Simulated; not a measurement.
## InHgH3 (model cell, started as cubic perovskite with Hg in the octahedra), mode at q = (-0.5, -0.5, -0.5) of 753.7i cm⁻¹, pattern of space group no. 69: energy from the parent against largest atomic shift, fitted and tested on a withheld row

System: InHgH3 (model cell, started as cubic perovskite with Hg in the octahedra), mode at q = (-0.5, -0.5, -0.5) of 753.7i cm⁻¹, pattern of space group no. 69, 2 In, 2 Hg and 6 H in the cell. Cell as run: a = 5.820, b = 5.820, c = 5.820 Å, angles 90.0, 60.0, 60.0°, 10 atoms. From the study “InHgH3 (model cell, started as cubic perovskite with Hg in the octahedra): a soft mode frozen in”.

Method: DFT PBE, scalar-relativistic, plane waves, PAW; PAW set soft_1. Settings shared by all rows: cutoff 420 eV, Methfessel-Paxton occupations, smearing width 0.2 eV. Each path keeps the symmetry of its pattern, so a lower phase may lie along a pattern not tried. Spin-orbit coupling is left out, which can matter for the heavy elements here. The starting cell was built on a prototype and not taken from a measurement, so the phase need not exist.

The table, with one value held back:

| largest atomic shift (Å) | energy from the parent (meV/atom) |
| --- | --- |
| 0 | 0.00 |
| 0.04 | -0.43 |
| 0.08 | ? |
| 0.14 | -4.62 |
| 0.22 | -9.21 |
| 0.32 | -11.18 |
| 0.45 | 7.97 |

Q: Choose a law, fit it, and give the withheld energy from the parent (largest atomic shift = 0.08 Å).

**Law.** Measured from the parent, where it is zero, the energy is expanded in even powers of the amplitude, as for a mode whose two signs are alike. In symbols, E = c2 u² + c4 u⁴ + c6 u⁶, with energy from the parent in meV/atom.

**Fit.** Least squares on 5 rows gives c2 = -264.569, c4 = 1535.34 and c6 = -170.264.

| largest atomic shift (Å) | computed | fit | computed − fit |
| --- | --- | --- | --- |
| 0.04 | -0.43 | -0.419 | -0.011 |
| 0.14 | -4.62 | -4.597 | -0.023 |
| 0.22 | -9.21 | -9.228 | 0.018 |
| 0.32 | -11.18 | -11.175 | -0.005 |
| 0.45 | 7.97 | 7.969 | 0.001 |

The quadratic term is negative, so the parent is unstable along this mode; the fit's minimum lies at u = 0.296 Å, 11.5 meV/atom down.

**Prediction.** At largest atomic shift = 0.08 Å the law predicts -1.630 meV/atom. The computed value is -1.66 meV/atom, 0.030 below the prediction. The row lies between fitted rows, so this is an interpolation. The miss is 2.1 times the rms residual of the fit, 0.014.

Wall times in the study that this comes from, which may hold more runs than are used here (PBE, InHgH3, cutoff 420 eV), all on 4 threads of Arm Neoverse V2, shared host:

| run | atoms | k-mesh | q-mesh | runs | wall time |
| --- | --- | --- | --- | --- | --- |
| SCF | 5 | 4×4×4 | – | 1 | 0.47 s |
| cell relaxation | 5 | 8×8×8 | – | 1 | 5.6 s |
| cell relaxation | 5 | 10×10×10 | – | 1 | 4.4 s |
| cell relaxation | 5 | 12×12×12 | – | 1 | 6.7 s |
| DFPT phonons | 5 | 12×12×12 | – | 1 | 52 s |
| DFPT phonons | 5 | 12×12×12 | 4×4×4 | 1 | 23 min |
| SCF | 10 | 10×10×10 | – | 22 | 3.2 to 12 s each |
| cell relaxation | 10 | 10×10×10 | – | 3 | 19 s to 2.7 min each |
| cell relaxation | 10 | 8×8×8 | – | 1 | 23 s |
| DFPT phonons | 10 | 8×8×8 | – | 1 | 7.5 min |
| DFPT phonons | 10 | 10×10×10 | – | 1 | 14 min |

[Hosts, paths, dates, database ids (printed as entryN), source tags and the programs' standing remarks are cut or masked in the printed files.]
